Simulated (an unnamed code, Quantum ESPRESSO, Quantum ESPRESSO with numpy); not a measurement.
# CsH (invented, zincblende type): band edges in two programs, part 3 of 4

How far can the band-edge numbers of CsH (invented, zincblende type) be trusted? Compute them twice, with different programs.

Quantum ESPRESSO 7.5 and the unnamed code; DFT PBE, scalar-relativistic, plane waves, GBRV ultrasoft pseudopotentials (the session's first sound run).

So far, gap (eV): step 4 (effective masses, Quantum ESPRESSO) 2.87.

## 6. Deformation potentials, Quantum ESPRESSO

Levels of different cells share no zero. Differences between bands need none; single edges are taken against the potential at the nuclei and a deep semicore band.

Numbers from this step:

```yaml
bulk_modulus: 6.5 GPa
conduction_volume_potential: 1.818 eV, from the deepest semicore band
valence_volume_potential: 1.22 eV, from the deepest semicore band
c11: 7.3 GPa
c12: 6 GPa
c44: 3 GPa
u_of_the_x_valleys: -1.19 eV, Herring-Vogt Xi_u of that conduction valley
effective_acoustic_potentials: 2.07 eV, electrons, as the scattering model takes them: the volume part, with a shear part where a uniaxial potential or b and d were obtained; below cubic symmetry the r.m.s. over the strain directions that were run, each counted once
volume_deformation_potential_of_the_gap: 0.598 eV, dE_gap/dlnV
pressure_coefficient_of_the_gap: -92.5 meV/GPa
```

Central differences at +-0.01; hydro per unit volume strain; trig: xy = yz = xz; mean over a degenerate set; potential at the nuclei: smooth potential under a Gaussian of 0.2 Å, mean over atoms; neither reference gives absolute potentials. Deformation, by row:

| strain | band | point | kx (Å⁻¹) | ky (Å⁻¹) | kz (Å⁻¹) | dE/d(strain), from the electrostatic potential at the nuclei (eV) | the same from the deepest semicore band (eV) | lowest branch less the mean (eV) | highest branch less the mean (eV) |
| --- | --- | --- | --- | --- | --- | --- | --- | --- | --- |
| hydro | conduction | X | -0.898 | 0 | 0 | 1.561 | 1.818 | - | - |
| hydro | valence | W | -0.898 | -0.449 | 0 | 0.963 | 1.22 | - | - |
| zz | conduction | X | -0.898 | 0 | 0 | 1.958 | 2.215 | - | - |
| zz | conduction | X | 0 | 0 | -0.898 | 0.768 | 1.025 | - | - |
| zz | valence | W | -0.898 | -0.449 | 0 | 1.064 | 1.321 | - | - |
| zz | valence | W | -0.898 | 0 | -0.449 | 0.764 | 1.021 | - | - |
| trig | conduction | X | -0.898 | 0 | 0 | -0.017 | -0.016 | - | - |
| trig | valence | W | -0.898 | -0.449 | 0 | 0.003 | 0.003 | - | - |

One per cent more volume, by uniform scaling, moves the gap of 2.87 eV by +6 meV.

## 7. Zone-centre phonons and dielectric response, Quantum ESPRESSO

The response to fields and displacements at Γ gives ε∞, the Born charges and the optical modes.

This step: DFT PBE, scalar-relativistic, plane waves, GBRV ultrasoft pseudopotentials (Quantum ESPRESSO 7.5).

Contents of ph.in:

```
phonons
&inputph
   prefix = 'x'
   outdir = './tmp'
   fildyn = 'g.dyn'
   tr2_ph = 1.0d-16
   epsil = .true.
/
0.000000000 0.000000000 0.000000000
```

Contents of scf.in:

```
&control
   calculation = 'scf'
   prefix = 'x'
   outdir = './tmp'
   pseudo_dir = './pseudo'
   tprnfor = .true.
   tstress = .true.
/
&system
   ibrav = 0
   nat = 2
   ntyp = 2
   ecutwfc = 40.0
   ecutrho = 240.0
   occupations = 'fixed'
   nbnd = 7
/
&electrons
   conv_thr = 1.0d-12
   mixing_beta = 0.7
   electron_maxstep = 100
/
ATOMIC_SPECIES
 Cs    132.9055  Cs.upf
 H       1.0080  H.upf
CELL_PARAMETERS angstrom
     0.000000000    3.497397160    3.497397160
     3.497397160    0.000000000    3.497397160
     3.497397160    3.497397160    0.000000000
ATOMIC_POSITIONS crystal
 Cs     0.000000000   0.000000000   0.000000000
 H      0.250000000   0.250000000   0.250000000
K_POINTS automatic
 6 6 6 0 0 0
```

Launch:

```
OMP_NUM_THREADS=1 mpirun -n 4 ph.x -nk 4 -in ph.in > ph.out
```

The program printed:

```text
[banner, memory and clock lines left out]
Program PHONON v.7.5

     ./tmp/x.save/

     IMPORTANT: XC functional enforced from input :
     Exchange-correlation= PBE
                           (   1   4   3   4   0   0   0)
     Any further DFT definition will be discarded
     Please, verify this is what you really want

     G-vector sticks info

     Reading collected, re-writing distributed wavefunctions in ./tmp/

     Number and degeneracy of irreps per q-point
       N         xq(1)         xq(2)         xq(3)   N irreps
       1   0.000000000   0.000000000   0.000000000       2
        3   3

     Calculation of q =    0.0000000   0.0000000   0.0000000

     phonons

     bravais-lattice index     =            0
     lattice parameter (alat)  =       9.3467  a.u.
     unit-cell volume          =     577.3796 (a.u.)^3
     number of atoms/cell      =            2
     number of atomic types    =            2
     kinetic-energy cut-off    =      40.0000  Ry
     charge density cut-off    =     240.0000  Ry
     convergence threshold     =      1.0E-16
     beta                      =       0.7000
     number of iterations used =            4
     Exchange-correlation= PBE
                           (   1   4   3   4   0   0   0)

     celldm(1)=    9.34671  celldm(2)=    0.00000  celldm(3)=    0.00000
     celldm(4)=    0.00000  celldm(5)=    0.00000  celldm(6)=    0.00000

     crystal axes: (cart. coord. in units of alat)
               a(1) = (  0.0000  0.7071  0.7071 )
               a(2) = (  0.7071  0.0000  0.7071 )
               a(3) = (  0.7071  0.7071  0.0000 )

     reciprocal axes: (cart. coord. in units 2 pi/alat)
               b(1) = ( -0.7071  0.7071  0.7071 )
               b(2) = (  0.7071 -0.7071  0.7071 )
               b(3) = (  0.7071  0.7071 -0.7071 )

     Atoms inside the unit cell:

     Cartesian axes

     site n.  atom      mass           positions (alat units)
        1  Cs    132.9055   tau(    1) = (    0.00000    0.00000    0.00000  )
        2  H       1.0080   tau(    2) = (    0.35355    0.35355    0.35355  )

     Computing dynamical matrix for
                    q = (   0.0000000   0.0000000   0.0000000 )

     25 Sym.Ops. (with q -> -q+G )

     G cutoff =  531.0912  (  36085 G-vectors)     FFT grid: ( 48, 48, 48)
     G cutoff =  354.0608  (  19795 G-vectors)  smooth grid: ( 40, 40, 40)
     number of k points=    16
                       cart. coord. in units 2pi/alat
        k(    1) = (   0.0000000   0.0000000   0.0000000), wk =   0.0092593
        k(    2) = (   0.1178511   0.1178511  -0.1178511), wk =   0.0740741
        k(    3) = (   0.2357023   0.2357023  -0.2357023), wk =   0.0740741
        k(    4) = (  -0.3535534  -0.3535534   0.3535534), wk =   0.0370370
        k(    5) = (   0.2357023   0.0000000  -0.0000000), wk =   0.0555556
        k(    6) = (   0.3535534   0.1178511  -0.1178511), wk =   0.2222222
        k(    7) = (  -0.2357023  -0.4714045   0.4714045), wk =   0.2222222
        k(    8) = (  -0.1178511  -0.3535534   0.3535534), wk =   0.2222222
        k(    9) = (   0.0000000  -0.2357023   0.2357023), wk =   0.1111111
        k(   10) = (   0.4714045   0.0000000  -0.0000000), wk =   0.0555556
        k(   11) = (  -0.1178511  -0.5892557   0.5892557), wk =   0.2222222
        k(   12) = (  -0.0000000  -0.4714045   0.4714045), wk =   0.1111111
        k(   13) = (  -0.7071068   0.0000000   0.0000000), wk =   0.0277778
        k(   14) = (  -0.2357023  -0.4714045   0.7071068), wk =   0.2222222
        k(   15) = (  -0.1178511  -0.3535534   0.5892557), wk =   0.2222222
        k(   16) = (  -0.7071068   0.2357023   0.0000000), wk =   0.1111111

     PseudoPot. # 1 for Cs read from file:
     ./pseudo/Cs.upf
     Pseudo is Ultrasoft + core correction, Zval =  9.0
     Using radial grid of  905 points,  6 beta functions with:
                l(1) =   0
                l(2) =   0
                l(3) =   1
                l(4) =   1
                l(5) =   2
                l(6) =   2
     Q(r) pseudized with  6 coefficients,  rinner =    1.500   1.500   1.500
                                                       1.500   1.500

     PseudoPot. # 2 for H  read from file:
     ./pseudo/H.upf
     Pseudo is Ultrasoft, Zval =  1.0
     Using radial grid of  615 points,  2 beta functions with:
                l(1) =   0
                l(2) =   0
     Q(r) pseudized with  8 coefficients,  rinner =    0.700

     Mode symmetry, T_d (-43m)  point group:

     Electric field:
     Dielectric constant
     Born effective charges as d Force / d E

     Atomic displacements:
     There are    2 irreducible representations

     Representation     1      3 modes -  To be done

     Representation     2      3 modes -  To be done

     Alpha used in Ewald sum =   2.5000

     Electric Fields Calculation

      thresh= 1.000E-02 alpha_mix =  0.700 |ddv_scf|^2 =  1.603E-07

      thresh= 4.003E-05 alpha_mix =  0.700 |ddv_scf|^2 =  1.384E-08

      thresh= 1.176E-05 alpha_mix =  0.700 |ddv_scf|^2 =  1.789E-09

      thresh= 4.230E-06 alpha_mix =  0.700 |ddv_scf|^2 =  2.264E-11

      thresh= 4.758E-07 alpha_mix =  0.700 |ddv_scf|^2 =  4.670E-13

      thresh= 6.833E-08 alpha_mix =  0.700 |ddv_scf|^2 =  5.468E-15

      thresh= 7.395E-09 alpha_mix =  0.700 |ddv_scf|^2 =  3.676E-17

     End of electric fields calculation

          Dielectric constant in cartesian axis

          (       2.505720910      -0.000000000       0.000000000 )
          (      -0.000000000       2.505720910      -0.000000000 )
          (       0.000000000      -0.000000000       2.505720910 )

          Effective charges (d Force / dE) in cartesian axis without acoustic sum rule applied (asr)

           atom    1  Cs    Mean Z*:        1.00224
      Ex  (        1.00224       -0.00000        0.00000 )
      Ey  (       -0.00000        1.00224       -0.00000 )
      Ez  (        0.00000       -0.00000        1.00224 )
           atom    2  H     Mean Z*:       -1.00267
      Ex  (       -1.00267       -0.00000        0.00000 )
      Ey  (       -0.00000       -1.00267        0.00000 )
      Ez  (        0.00000       -0.00000       -1.00267 )

          Effective charges Sum: Mean:       -0.00043
             -0.00043       -0.00000        0.00000
             -0.00000       -0.00043       -0.00000
              0.00000       -0.00000       -0.00043

          Effective charges (d Force / dE) in cartesian axis with asr applied:
           atom    1  Cs    Mean Z*:        1.00246
      E*x (        1.00246       -0.00000       -0.00000 )
      E*y (       -0.00000        1.00246       -0.00000 )
      E*z (       -0.00000       -0.00000        1.00246 )
           atom    2  H     Mean Z*:       -1.00246
      E*x (       -1.00246        0.00000        0.00000 )
      E*y (        0.00000       -1.00246        0.00000 )
      E*z (        0.00000        0.00000       -1.00246 )

     Representation #   1 modes #   1   2   3

     Self-consistent Calculation

      thresh= 1.000E-02 alpha_mix =  0.700 |ddv_scf|^2 =  2.308E-09

      thresh= 4.804E-06 alpha_mix =  0.700 |ddv_scf|^2 =  3.454E-11

      thresh= 5.877E-07 alpha_mix =  0.700 |ddv_scf|^2 =  3.519E-12

      thresh= 1.876E-07 alpha_mix =  0.700 |ddv_scf|^2 =  2.668E-13

      thresh= 5.165E-08 alpha_mix =  0.700 |ddv_scf|^2 =  7.683E-15

      thresh= 8.765E-09 alpha_mix =  0.700 |ddv_scf|^2 =  1.369E-16

      thresh= 1.170E-09 alpha_mix =  0.700 |ddv_scf|^2 =  6.402E-19

     End of self-consistent calculation

     Convergence has been achieved

     Representation #   2 modes #   4   5   6

     Self-consistent Calculation

      thresh= 1.000E-02 alpha_mix =  0.700 |ddv_scf|^2 =  8.451E-08

      thresh= 2.907E-05 alpha_mix =  0.700 |ddv_scf|^2 =  5.679E-09

      thresh= 7.536E-06 alpha_mix =  0.700 |ddv_scf|^2 =  1.952E-10

      thresh= 1.397E-06 alpha_mix =  0.700 |ddv_scf|^2 =  1.566E-12

      thresh= 1.251E-07 alpha_mix =  0.700 |ddv_scf|^2 =  3.113E-15

      thresh= 5.579E-09 alpha_mix =  0.700 |ddv_scf|^2 =  1.048E-16

      thresh= 1.024E-09 alpha_mix =  0.700 |ddv_scf|^2 =  3.192E-18

     End of self-consistent calculation

     Convergence has been achieved

     Number of q in the star =    1
     List of q in the star:
          1   0.000000000   0.000000000   0.000000000

          Dielectric constant in cartesian axis

          (       2.505720910      -0.000000000       0.000000000 )
          (      -0.000000000       2.505720910      -0.000000000 )
          (       0.000000000      -0.000000000       2.505720910 )

          Effective charges (d Force / dE) in cartesian axis without acoustic sum rule applied (asr)

           atom    1  Cs    Mean Z*:        1.00224
      Ex  (        1.00224       -0.00000        0.00000 )
      Ey  (       -0.00000        1.00224       -0.00000 )
      Ez  (        0.00000       -0.00000        1.00224 )
           atom    2  H     Mean Z*:       -1.00267
      Ex  (       -1.00267       -0.00000        0.00000 )
      Ey  (       -0.00000       -1.00267        0.00000 )
      Ez  (        0.00000       -0.00000       -1.00267 )

          Effective charges Sum: Mean:       -0.00043
             -0.00043       -0.00000        0.00000
             -0.00000       -0.00043       -0.00000
              0.00000       -0.00000       -0.00043

          Effective charges (d Force / dE) in cartesian axis with asr applied:
           atom    1  Cs    Mean Z*:        1.00246
      E*x (        1.00246       -0.00000       -0.00000 )
      E*y (       -0.00000        1.00246       -0.00000 )
      E*z (       -0.00000       -0.00000        1.00246 )
           atom    2  H     Mean Z*:       -1.00246
      E*x (       -1.00246        0.00000        0.00000 )
      E*y (        0.00000       -1.00246        0.00000 )
      E*z (        0.00000        0.00000       -1.00246 )

     Diagonalizing the dynamical matrix

     q = (    0.000000000   0.000000000   0.000000000 )

 **************************************************************************
     freq (    1) =      -0.027896 [THz] =      -0.930520 [cm-1]
     freq (    2) =      -0.027896 [THz] =      -0.930520 [cm-1]
     freq (    3) =      -0.027896 [THz] =      -0.930520 [cm-1]
     freq (    4) =      13.633836 [THz] =     454.775808 [cm-1]
     freq (    5) =      13.633836 [THz] =     454.775808 [cm-1]
     freq (    6) =      13.633836 [THz] =     454.775808 [cm-1]
 **************************************************************************

     Mode symmetry, T_d (-43m)  point group:

     freq (   1-   3) =         -0.9  [cm-1]   --> T_2  G_15 P_4   I+R
     freq (   4-   6) =        454.8  [cm-1]   --> T_2  G_15 P_4   I+R
```

This step gave:

| Quantity | Value |
| --- | --- |
| Γ frequencies | -0.93, -0.93, -0.93, 454.8, 454.8, 454.8 cm⁻¹ (negative: imaginary), no sum rule, no LO-TO term |
| Γ symmetry | T_2 G_15 P_4 I+R, T_2 G_15 P_4 I+R, T_2 G_15 P_4 I+R, T_2 G_15 P_4 I+R, T_2 G_15 P_4 I+R, T_2 G_15 P_4 I+R |

ε∞:

```
2.51 0.00 0.00
0.00 2.51 0.00
0.00 0.00 2.51
```

Born charge (rows field, columns displacement), before the sum rule (e), principal values of the symmetric part by kind of site:

| atom | atoms with these values | low | middle | high | mean |
| --- | --- | --- | --- | --- | --- |
| Cs1 | 1 | 1.00 | 1.00 | 1.00 | 1.00 |
| H2 | 1 | -1.00 | -1.00 | -1.00 | -1.00 |

In full for H2:

```
-1.00  0.00  0.00
 0.00 -1.00  0.00
 0.00  0.00 -1.00
```

Normalised displacements of the dynamical-matrix file; no sum rule. Modes at Γ, with each element's share of the kinetic energy:

| mode | frequency (cm⁻¹) | symmetry | Cs % | H % |
| --- | --- | --- | --- | --- |
| 1 | -0.9 | T_2 G_15 P_4 I+R | 99 | 1 |
| 2 | -0.9 | T_2 G_15 P_4 I+R | 99 | 1 |
| 3 | -0.9 | T_2 G_15 P_4 I+R | 99 | 1 |
| 4 | 454.8 | T_2 G_15 P_4 I+R | 1 | 99 |
| 5 | 454.8 | T_2 G_15 P_4 I+R | 1 | 99 |
| 6 | 454.8 | T_2 G_15 P_4 I+R | 1 | 99 |

Displacements in mode 4 (454.8 cm⁻¹), the largest set to 1:
```
Cs1  0.00 -0.01  0.00
H2   0.58  1.00 -0.20
```

The ε∞ is isotropic, 2.51. Mean Born charge (rows field, columns displacement), before the sum rule: Cs1 1.00, H2 -1.00 e.

## 8. Modes, infrared intensities and the static constant, Quantum ESPRESSO

The dynamical matrix is diagonalised with the sum rule, and the modes' dipoles give the ionic part of the static constant.

Contents of dynmat.in:

```
&input
   fildyn = 'g.dyn'
   asr = 'simple'
   fileig = 'dynmat.eig'
   lperm = .true.
/
```

Launch:

```
dynmat.x -in dynmat.in > dynmat.out
```

The program printed:

```text
[banner, memory and clock lines left out]
Program DYNMAT v.7.5

     Reading Dynamical Matrix from file g.dyn
     ...Force constants read
     ...epsilon and Z* read
     A direction for q was not specified:TO-LO splitting will be absent

     Polarizability (A^3 units)
     multiply by 0.665820 for Clausius-Mossotti correction
        10.251785   -0.000000    0.000000
        -0.000000   10.251785   -0.000000
         0.000000   -0.000000   10.251785

     IR activities are in (D/A)^2/amu units

# mode   [cm-1]    [THz]      IR
    1     -0.00   -0.0000    0.0000
    2      0.00    0.0000    0.0000
    3      0.00    0.0000    0.0000
    4    454.84   13.6357   23.1751
    5    454.84   13.6357   23.1751
    6    454.84   13.6357   23.1751

Electronic dielectric permittivity tensor (relative, adimensional)
         2.505721   -0.000000    0.000000
        -0.000000    2.505721   -0.000000
         0.000000   -0.000000    2.505721

 ... with zone-center polar mode contributions
         5.298258    0.000000    0.000000
         0.000000    5.298258    0.000000
         0.000000    0.000000    5.298258
```

This step gave:

* frequencies: 0, 0, 0, 454.8, 454.8, 454.8 cm⁻¹

Unit eigenvectors of the mass-weighted matrix after the sum rule; no LO-TO term. Modes at Γ, with each element's share of the kinetic energy:

| mode | frequency (cm⁻¹) | symmetry | Cs % | H % |
| --- | --- | --- | --- | --- |
| 1 | 0.0 | T_2 G_15 P_4 I+R | 99 | 1 |
| 2 | 0.0 | T_2 G_15 P_4 I+R | 99 | 1 |
| 3 | 0.0 | T_2 G_15 P_4 I+R | 99 | 1 |
| 4 | 454.8 | T_2 G_15 P_4 I+R | 1 | 99 |
| 5 | 454.8 | T_2 G_15 P_4 I+R | 1 | 99 |
| 6 | 454.8 | T_2 G_15 P_4 I+R | 1 | 99 |

Each mode apart, no LO-TO term. Infrared lines, with heights relative to the strongest:

| position (cm⁻¹) | lines merged | label | IR intensity, relative |
| --- | --- | --- | --- |
| 455 | 3 | T_2 G_15 P_4 I+R | 100 |

ε₀ (ions relaxed, fixed cell):

```
5.30 0.00 0.00
0.00 5.30 0.00
0.00 0.00 5.30
```

The highest mode in this list at Γ, 454.8 cm⁻¹, is mostly motion of H (99 % of the kinetic energy). The strongest infrared line lies at 455 cm⁻¹ (T_2 G_15 P_4 I+R).

(Continued in part 4 of 4.)

[Launcher and loader lines and one remark on files are left out of these logs.]

[Logs are printed without paths, hosts, clocks, repeated set-up lines and the standing remarks that a program may print on its own settings, such as how far it seeks lower states.]

[Hosts, paths, dates, database ids (printed as entryN), source tags and the programs' standing remarks are cut or masked in the printed files.]
